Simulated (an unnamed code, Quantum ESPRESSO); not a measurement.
# STM maps of honeycomb InSb, 1 layer, part 4 of 4

Aim: filled- and empty-state images of honeycomb InSb, 1 layer in the Tersoff-Hamann picture.

Quantum ESPRESSO 7.5; plane-wave DFT, PBE, GBRV ultrasoft pseudopotentials; geometry and cross-check by the unnamed code with PAW datasets.

So far. Step 4 (Potential by pp.x): The vacuum slopes by 53 meV/Å, alike on both sides: the field of the images of an uncorrected polar slab, so these levels are no clean work functions.

### 10. Cross-check with the unnamed code

As a check, the same structure is run in the unnamed code.

Level of this step: plane-wave DFT, PBE, unnamed-code PAW (unnamed code).

File input.yaml:

```yaml
crystal:
  lattice:
    - [4.65, 0.0, 0.0]
    - [-2.325, 4.0270181276, 0.0]
    - [0.0, 0.0, 16.75]
  atoms:
    - { symbol: Sb, position: [0.6666666667, 0.3333333333, 0.4766750625] }
    - { symbol: In, position: [0.3333333333, 0.6666666667, 0.5233249375] }
kpoints:
  mp_grid: { grid: [18, 18, 1] }
hamiltonian:
  xc: pbe
scf:
  occupations: { method: fermi_dirac, width: 0.05 }
  convergence: { dr2_threshold: 1.0e-08 }
output:
  band_densities:
    - { e_range: [-1.0, 0.0] }
    - { e_range: [0.0, 1.0] }
    - { e_range: [-0.3, 0.0] }
    - { e_range: [0.0, 2.2] }
  write_potential: true
  write_density: true
  volumetric_format: npy
```

The run is started by

```
$ dft run input.yaml --threads 2 --pin off --max-ram 4096MiB --backend cpu --events-out ev --progress --plain --runs-dir out
```

Numbers of over 12 decimals in the logs are rounded to 6 here.

The program printed:

```text
[...]
Crystal: 2 atoms, lattice volume = 313.654 Å³
Basis set: ecut = 420 eV, 6133 PW (Γ)
Bands: 18, of which v1, the nominal top of the filled ones, is band 14 counted from 1 (13 counted from 0)
Symmetry: 6 space group operations
[...]
k-points: 37 of 324 (time reversal used)
[...]
SCF iter   1: F=—  HF=-12081.834918 eV  |F-HF|=—  |Δ(HF+E_count)|=         —  Δρ=1.39e-3  dr2=2.03e-2  ethr=1.77e-3  ⟨swp⟩=7.3  Hψ=3936  notcnv=0
[...]
SCF iter   8: F=-12081.834779 eV  HF=-12081.834779 eV  |F-HF|=2.60e-9  |Δ(HF+E_count)|=   1.69e-7  Δρ=1.47e-6  dr2=9.40e-9  ethr=3.57e-11  ⟨swp⟩=4.5  Hψ=2840  notcnv=0
SCF 1 converged in 8 iterations: F = -12081.834779 eV  dr2 = 9.40e-9
[...]
NSCF: frozen V_eff on 5 k-points
WARN: The output density's exchange-correlation potential varies sharply where the density is thin. Do not read a vacuum level from v_tot or v_xc, or from such a field of the output density. On a cell that repeats whose density bears no net charge and no dipole along the vacuum's axis use v_es (v_loc + v_h of the components); under efield.dipole_correction with no amplitude use v_es + v_field, which holds any externa [...]
SCF converged after 8 iterations
Free energy (F): -12081.834779 eV
[...]
Internal energy: -12081.834771 eV  (E = F + TS)
E sigma→0 (E₀):  -12081.834775 eV
Entropy (-TS):   -0.000007 eV (-0.004 meV/atom)
Fermi energy:    -1.810874 eV
[...]
--- Band table (eV; the first three rows and the last of 37) ---
  k-point 0: bands = [... 10 lower, -11.5271, -4.5614, -2.2324, -2.2324, -1.4782, 0.6046, 1.8885, 1.8885]
  k-point 1: bands = [... 10 lower, -11.5042, -4.5914, -2.5771, -2.2826, -1.1211, 0.6247, 1.8243, 1.9809]
  k-point 2: bands = [... 10 lower, -11.4364, -4.7147, -3.0361, -2.4177, -0.6300, 0.6754, 1.7362, 2.2400]
  k-point 36: bands = [... 10 lower, -10.2370, -7.2878, -4.5937, -2.3247, -0.9426, 2.2575, 2.9762, 3.4662]
--- Band densities, each state counted as filled ---
  window                                       electrons  max residual (eV)  cut levels
  e_range: [-1, 0]                              1.080247             2.2e-5           0
  e_range: [0, 1]                               0.407407             1.7e-4           0
  e_range: [-0.3, 0]                            0.000000                  -           0
  e_range: [0, 2.2]                             2.240741             4.7e-4           0
```

The job ended after 10 s (2 threads of Intel Xeon Platinum 8488C (Sapphire Rapids), shared host; peak memory 0.64 GiB; 20 s of CPU time).

Read from the output:

| Item | Value |
| --- | --- |
| free energy | -12081.8348 eV |
| Fermi energy | -1.811 eV |
| gap by band count | 0.7542 eV |
| corrugation, -1 to 0 eV, current set at 3.5 Å | 1.025 Å |
| decay constant κ of the states from -1 to 0 eV (the density falls as exp(−2κz)) | 1.305 Å⁻¹ |
| apparent barrier height (κ/0.512)², -1 to 0 eV | 6.492 eV |
| corrugation, 0 to 1 eV, current set at 3.5 Å | 1.823 Å |
| decay constant κ of the states from 0 to 1 eV (the density falls as exp(−2κz)) | 1.176 Å⁻¹ |
| apparent barrier height (κ/0.512)², 0 to 1 eV | 5.270 eV |
| corrugation, 0 to 2.2 eV, current set at 3.5 Å | 1.981 Å |
| decay constant κ of the states from 0 to 2.2 eV (the density falls as exp(−2κz)) | 0.9798 Å⁻¹ |
| apparent barrier height (κ/0.512)², 0 to 2.2 eV | 3.658 eV |

Tip height over the top atom over a1 and a2. Window -1 to 0 eV about the Fermi level; constant current, set by the mean density at 3.5 Å.

Values in Å, 12 rows by 16 columns, each cell a mean:
```
2.82 2.98 3.16 3.31 3.42 3.50 3.55 3.58 3.57 3.54 3.47 3.38 3.25 3.09 2.92 2.79
3.09 3.19 3.31 3.40 3.48 3.53 3.56 3.56 3.54 3.49 3.43 3.34 3.23 3.12 3.04 3.03
3.31 3.37 3.43 3.48 3.52 3.55 3.56 3.55 3.52 3.48 3.43 3.37 3.31 3.27 3.25 3.26
3.46 3.49 3.51 3.54 3.55 3.56 3.56 3.55 3.53 3.51 3.48 3.46 3.44 3.43 3.43 3.44
3.55 3.55 3.55 3.55 3.56 3.56 3.56 3.56 3.56 3.56 3.55 3.55 3.55 3.55 3.55 3.55
3.59 3.57 3.55 3.54 3.54 3.54 3.56 3.57 3.59 3.61 3.62 3.63 3.63 3.63 3.62 3.61
3.57 3.54 3.51 3.49 3.50 3.52 3.56 3.59 3.63 3.66 3.68 3.68 3.68 3.67 3.64 3.61
3.51 3.46 3.42 3.42 3.45 3.50 3.55 3.61 3.65 3.68 3.70 3.70 3.69 3.66 3.62 3.57
3.39 3.32 3.30 3.33 3.40 3.48 3.55 3.62 3.66 3.69 3.70 3.69 3.66 3.61 3.55 3.47
3.19 3.13 3.15 3.24 3.36 3.47 3.55 3.62 3.66 3.68 3.67 3.64 3.59 3.52 3.42 3.30
2.94 2.92 3.04 3.20 3.35 3.47 3.55 3.61 3.64 3.64 3.62 3.57 3.49 3.38 3.24 3.07
2.73 2.84 3.04 3.23 3.37 3.48 3.55 3.60 3.61 3.59 3.55 3.48 3.37 3.22 3.03 2.82
```
Columns: a1 from 0 to 0.969; rows upwards: a2 from 0 to 0.969.

Tip height over the top atom over a1 and a2. Window 0 to 1 eV about the Fermi level; constant current, set by the mean density at 3.5 Å.

Ten even steps from '_' (2.14 Å) to '@' (3.96 Å), each cell a mean:
```
::----==++++****######%%%%%%%%%%%%%%%%%%########****++++==----::
--====++****######%%%%%%%%%%%%%%%%%%%%%%%%######****++++==------
==++++****####%%%%%%%%@@@@@@@@@@@@@@%%%%%%%%####****++++==------
++++**####%%%%%%%%@@@@@@@@@@@@@@@@@@@@%%%%%%####****++====--====
++**####%%%%%%@@@@@@@@@@@@@@@@@@@@@@@@%%%%%%####**++++========++
**####%%%%%%@@@@@@@@@@@@@@@@@@@@@@@@@@%%%%####****++========++++
####%%%%%%@@@@@@@@@@@@@@@@@@@@@@@@@@%%%%%%####**++++======++++**
####%%%%@@@@@@@@@@@@@@@@@@@@@@@@@@%%%%%%####**++++========++****
##%%%%%%@@@@@@@@@@@@@@@@@@@@@@@@%%%%%%####**++++==----====++**##
##%%%%@@@@@@@@@@@@@@@@@@@@@@@@%%%%%%####**++==----::--==++++**##
##%%%%%%@@@@@@@@@@@@@@@@@@@@%%%%%%####**++==--::::::--==++****##
##%%%%%%@@@@@@@@@@@@@@%%%%%%%%####**++++==::......::--==++****##
##%%%%%%%%%%%%%%%%%%%%%%%%######**++==--::..____..::--==++****##
####%%%%%%%%%%%%%%%%%%######**++++==--..__________::--==++****##
########################****++==--::..__________..::--==++++****
****############******++++====--::..____________..::--====++****
******************++++====----::::..............::::--====++++++
++++++++++++++++++======------------------------------======++++
================================================================
------------==========++++++++++++******++++++++++==========----
::::------======++++**********########**********++++++====------
::::----====++++******######################******++++====----::
```
Columns: a1 from 0 to 0.969; rows upwards: a2 from 0 to 0.969.

### 11. Ground state, with diagonalization = paro

How much does a setting matter? One run is repeated with a change.

Level of this step: plane-wave DFT, PBE, GBRV ultrasoft pseudopotentials (Quantum ESPRESSO 7.5).

File scf.w0.in:

```
&control
  prefix = 'scf.w0'
  outdir = './out'
  pseudo_dir = './pseudo'
  calculation = 'scf'
  tprnfor = .true.
/
&system
  ibrav = 0
  nat = 2
  ntyp = 2
  ecutwfc = 40
  ecutrho = 200
  occupations = 'smearing'
  smearing = 'gaussian'
  degauss = 0.01
/
&electrons
  conv_thr = 1e-07
  mixing_beta = 0.4
  electron_maxstep = 120
  mixing_mode = 'local-TF'
  diagonalization = 'paro'
/
ATOMIC_SPECIES
  Sb  121.7600  sb_pbe_v1.4.uspp.F.UPF
  In  114.8180  in_pbe_v1.4.uspp.F.UPF
CELL_PARAMETERS angstrom
  4.65000000000136 0.00000000000000 0.00000000000000
  -2.32500000000068 4.02701812759882 0.00000000000000
  0.00000000000000 0.00000000000000 16.75000000000000
ATOMIC_POSITIONS crystal
  Sb  0.666666666667 0.333333333333 0.476675062539
  In  0.333333333333 0.666666666667 0.523324937461
K_POINTS automatic
  6 6 1 0 0 0
```

The run is started by

```
$ OMP_NUM_THREADS=1 mpirun -n 2 pw.x -nk 2 -in scf.w0.in > scf.w0.out
```

The program printed:

```text
[banner, memory and clock lines left out]
Program PWSCF v.7.5 starts
[citation notice left out]

[...]
Message from routine setup:
[...]
bravais-lattice index     =            0
     lattice parameter (alat)  =       8.7872  a.u.
     unit-cell volume          =    2116.6446 (a.u.)^3
     number of atoms/cell      =            2
     number of atomic types    =            2
     number of electrons       =        28.00
     number of Kohn-Sham states=           18
     kinetic-energy cutoff     =      40.0000  Ry
     charge density cutoff     =     200.0000  Ry
     scf convergence threshold =      1.0E-07
     mixing beta               =       0.4000
     number of iterations used =            8  local-TF  mixing
     Exchange-correlation=  SLA  PW   PBX  PBC
                           (   1   4   3   4   0   0   0)

[...]
PseudoPot. # 1 for Sb read from file:
     ./pseudo/sb_pbe_v1.4.uspp.F.UPF
     Pseudo is Ultrasoft + core correction, Zval = 15.0
     Generated by new atomic code, or converted to UPF format
     Using radial grid of  891 points,  6 beta functions with:
                l(1) =   0
                l(2) =   0
                l(3) =   1
                l(4) =   1
                l(5) =   2
                l(6) =   2
     Q(r) pseudized with  8 coefficients,  rinner =    1.350   1.350   1.350
                                                       1.350   1.350

     PseudoPot. # 2 for In read from file:
     ./pseudo/in_pbe_v1.4.uspp.F.UPF
     Pseudo is Ultrasoft + core correction, Zval = 13.0
     Generated by new atomic code, or converted to UPF format
     Using radial grid of  889 points,  6 beta functions with:
                l(1) =   0
                l(2) =   0
                l(3) =   1
                l(4) =   1
                l(5) =   2
                l(6) =   2
     Q(r) pseudized with  6 coefficients,  rinner =    1.400   1.400   1.400
                                                       1.400   1.400

     atomic species   valence    mass     pseudopotential
     Sb               15.00   121.76000     Sb( 1.00)
     In               13.00   114.81800     In( 1.00)

      6 Sym. Ops. (no inversion) found

[...]
number of k points=     7  Gaussian smearing, width (Ry)=  0.0100
[...]
Dense  grid:   101147 G-vectors     FFT dimensions: (  40,  40, 144)

     Smooth grid:    72277 G-vectors     FFT dimensions: (  36,  36, 128)

     Initial potential from superposition of free atoms

     starting charge      25.5000, renormalised to      28.0000

     negative rho (up, down):  7.110E-04 0.000E+00
     Starting wfcs are   18 randomized atomic wfcs

     Self-consistent Calculation

     iteration #  1     ecut=    40.00 Ry     beta= 0.40
     ParO style diagonalization
     ethr =  1.00E-02,  avg # of iterations =  8.7

     negative rho (up, down):  4.121E-02 0.000E+00

     total energy              =    -318.98971364 Ry
     estimated scf accuracy    <       5.61189069 Ry

     iteration #  2     ecut=    40.00 Ry     beta= 0.40
     ParO style diagonalization
[...]
negative rho (up, down):  8.398E-02 0.000E+00

[...]
total energy              =    -318.17971010 Ry
     estimated scf accuracy    <       2.29185543 Ry

     iteration #  3     ecut=    40.00 Ry     beta= 0.40
     ParO style diagonalization
[...]
negative rho (up, down):  8.715E-02 0.000E+00

[...]
total energy              =    -318.40339546 Ry
     estimated scf accuracy    <       0.17540598 Ry

     iteration #  4     ecut=    40.00 Ry     beta= 0.40
     ParO style diagonalization
[...]
negative rho (up, down):  8.564E-02 0.000E+00

[...]
total energy              =    -318.39390191 Ry
     estimated scf accuracy    <       0.05178338 Ry

     iteration #  5     ecut=    40.00 Ry     beta= 0.40
     ParO style diagonalization
[...]
negative rho (up, down):  7.711E-02 0.000E+00

[...]
total energy              =    -318.39514929 Ry
     estimated scf accuracy    <       0.01256027 Ry

     iteration #  6     ecut=    40.00 Ry     beta= 0.40
     ParO style diagonalization
[...]
negative rho (up, down):  6.392E-02 0.000E+00

[...]
total energy              =    -318.39361872 Ry
     estimated scf accuracy    <       0.00697778 Ry

[...]
iteration # 12     ecut=    40.00 Ry     beta= 0.40
     ParO style diagonalization
[...]
negative rho (up, down):  5.237E-04 0.000E+00

[...]
total energy              =    -318.38957796 Ry
     estimated scf accuracy    <       0.00000740 Ry

     iteration # 13     ecut=    40.00 Ry     beta= 0.40
     ParO style diagonalization
[...]
negative rho (up, down):  3.710E-04 0.000E+00

[...]
total energy              =    -318.38958204 Ry
     estimated scf accuracy    <       0.00000371 Ry

     iteration # 14     ecut=    40.00 Ry     beta= 0.40
     ParO style diagonalization
[...]
negative rho (up, down):  2.823E-04 0.000E+00

[...]
total energy              =    -318.38958387 Ry
     estimated scf accuracy    <       0.00000018 Ry

     iteration # 15     ecut=    40.00 Ry     beta= 0.40
     ParO style diagonalization
[...]
negative rho (up, down):  2.534E-04 0.000E+00

[...]
End of self-consistent calculation

          k = 0.0000 0.0000 0.0000 (  9045 PWs)   bands (ev):

   -30.2112 -30.2112 -30.1775 -30.1772 -30.1772 -16.4273 -16.3652 -16.3652
   -16.2924 -16.2924 -11.5105  -4.5411  -2.2075  -2.2075  -1.4672   0.6212
     1.9145   1.9145

          k = 0.0000 0.1925 0.0000 (  9021 PWs)   bands (ev):

   -30.2114 -30.2109 -30.1774 -30.1772 -30.1772 -16.4226 -16.3709 -16.3643
   -16.2949 -16.2864 -11.3094  -4.9817  -3.2908  -2.5797  -0.3095   0.7205
     1.8432   2.5183

[...]
the Fermi energy is    -1.8291 ev

!    total energy              =    -318.38958465 Ry
     estimated scf accuracy    <       0.00000007 Ry
     smearing contrib. (-TS)   =      -0.00000027 Ry
     internal energy E=F+TS    =    -318.38958438 Ry

     The total energy is F=E-TS. E is the sum of the following terms:
     one-electron contribution =    -727.99571934 Ry
     hartree contribution      =     371.46058957 Ry
     xc contribution           =     -81.73593985 Ry
     ewald contribution        =     119.88148524 Ry

     convergence has been achieved in  15 iterations

     negative rho (up, down):  2.534E-04 0.000E+00

     Forces acting on atoms (cartesian axes, Ry/au):

     atom    1 type  1   force =     0.00000000    0.00000000   -0.00012078
     atom    2 type  2   force =     0.00000000    0.00000000    0.00012078

     Total force =     0.000171     Total SCF correction =     0.000534
     SCF correction compared to forces is large: reduce conv_thr to get better values

[...]
```

Beside the run it was changed from:

| quantity | this run | unchanged run | difference |
| --- | --- | --- | --- |
| free energy (eV) | -4331.911 | -4331.911 | 0 |
| SCF iterations | 15 | 16 |  |

The free energy moves by +0 meV an atom.

### 12. What came out

```json
{
 "corrugation, -1 to 0 eV, current set at 3.5 Å": "0.93 Å",
 "corrugation, 0 to 1 eV, current set at 3.5 Å": "1.79 Å",
 "corrugation, 0 to 2.2 eV, current set at 3.5 Å": "1.99 Å"
}
```

**Reading.** The largest range of heights, 1.99 Å, belongs to the window 0 to 2.2 eV. For filled states (-1 to 0 eV) the brightest point lies 0.1 Å, in the plane, from a lower Sb atom (0.8 Å under the top plane), and the map's contrast (largest over least) is 12. For empty states (0 to 1 eV) the brightest point lies 0.1 Å, in the plane, from a top In atom, and the map's contrast (largest over least) is 126. Corrugations from the two codes differ by at most 0.10 Å. The images are Tersoff-Hamann maps for an s-wave tip at heights below those of a real microscope, with no tip-induced band bending. Spin-orbit coupling is left out; depending on the atoms that carry the levels of interest, it can split and shift them by tens to hundreds of meV.

[Logs are printed without paths, hosts, clocks, repeated set-up lines and the standing remarks that a program may print on its own settings, such as how far it seeks lower states.]

[Hosts, paths, dates, database ids (printed as entryN), source tags and the programs' standing remarks are cut or masked in the printed files.]

[Maps of the electrostatic potential energy from the unnamed code leave out the sawtooth potential of an applied field or a dipole correction, so their vacuum need not be flat; planar profiles and work functions include it.]
